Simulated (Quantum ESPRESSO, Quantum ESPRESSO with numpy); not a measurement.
## GaP: Seebeck coefficient, 300 K against p-type doping, fitted and tested on a withheld row

System: GaP, 1 Ga and 1 P in the cell, space group F-43m. Cell as run: a = 3.839, b = 3.839, c = 3.839 Å, angles 60.0, 60.0, 60.0°, 2 atoms. From the study “Carriers in GaP”.

Method: DFT PBEsol, scalar-relativistic, plane waves, GBRV ultrasoft pseudopotentials (Quantum ESPRESSO 7.5). Settings shared by all rows: cutoff 45 Ry. The valence top is 3-fold degenerate, so holes have several branches whose masses depend on direction. Spin–orbit coupling, left out here, would split a branch off, which lowers the hole density of states and the p-type Seebeck coefficient. Semilocal functionals usually give gaps that are too small, and light masses that are too light along with them. Spin–orbit coupling is left out, which can shift and split bands of the heavier elements.

Mean of the diagonal.

The table, with one value held back:

```csv
p-type doping (cm⁻³),"Seebeck coefficient, 300 K (μV/K)"
1.000e17,748.3
1.000e18,?
3.000e18,456.0
1.000e19,354.1
3.000e19,263.9
1.000e20,170.0
3.000e20,89.6
1.000e21,39.5
```

Q: What Seebeck coefficient, 300 K should the row at p-type doping = 1.000e18 cm⁻³ hold? Fit a suitable law to the other rows.

**Law.** For a non-degenerate semiconductor the Seebeck coefficient moves by (k/e) ln 10 = 198 μV/K for each decade of carriers, a straight line in log10 n. Only rows with |S| over 200 μV/K (a picked bound, near the onset of degeneracy) and past any maximum of |S| are used. In symbols, S = c0 + c1 log10 n, with Seebeck coefficient, 300 K in μV/K.

**Fit.** Least squares on 4 rows: the means are 18.4885 for log10 n and 455.575 for the value; the sums about the means are Sxx = 3.45453 and Sxy = -677.101. So c1 = Sxy/Sxx = -196.004 and c0 = 455.575 − c1 × 18.4885 = 4079.39.

```csv
p-type doping (cm⁻³),log10 n,computed,fit,computed − fit
1.000e17,17,748.3,747.32,0.98
3.000e18,18.477,456.0,457.82,-1.82
1.000e19,19,354.1,355.31,-1.21
3.000e19,19.477,263.9,261.82,2.08
```

The slope is -196 μV/K a decade, 99 % of the non-degenerate 198.

**Prediction.** At p-type doping = 1.000e18 cm⁻³, log10 n = 18, so the law predicts 551.32 μV/K. The computed value is 550.2 μV/K, 1.12 below the prediction (0.2 % of it). The row lies between fitted rows, so this is an interpolation. The miss is smaller than the rms residual of the fit, 1.59.

Measured cost of this study's runs, whether or not they are used above (Quantum ESPRESSO's pw.x, PBEsol, GaP, 2 atoms, cutoff 45 Ry), all on 4 MPI ranks of Arm Neoverse V1, shared host:

| run | k-mesh | dense mesh | runs | wall time |
| --- | --- | --- | --- | --- |
| SCF | 6×6×6 | – | 1 | 3.2 s |
| cell relaxation | 8×8×8 | – | 1 | 18 s |
| SCF | 8×8×8 | – | 1 | 6.6 s |
| states at fixed density | 18×18×18 | 18×18×18 | 1 | 18 s |
| bands at fixed density | – | – | 4 | 2.4 to 18 s each |

Each time is that of one step. Some steps read the files of earlier runs, which need not all be listed here.

[Launcher and loader lines and one remark on files are left out of these logs.]

[Logs are printed without paths, hosts, clocks, repeated set-up lines and the standing remarks that a program may print on its own settings, such as how far it seeks lower states.]

[Hosts, paths, dates, database ids (printed as entryN), source tags and the programs' standing remarks are cut or masked in the printed files.]
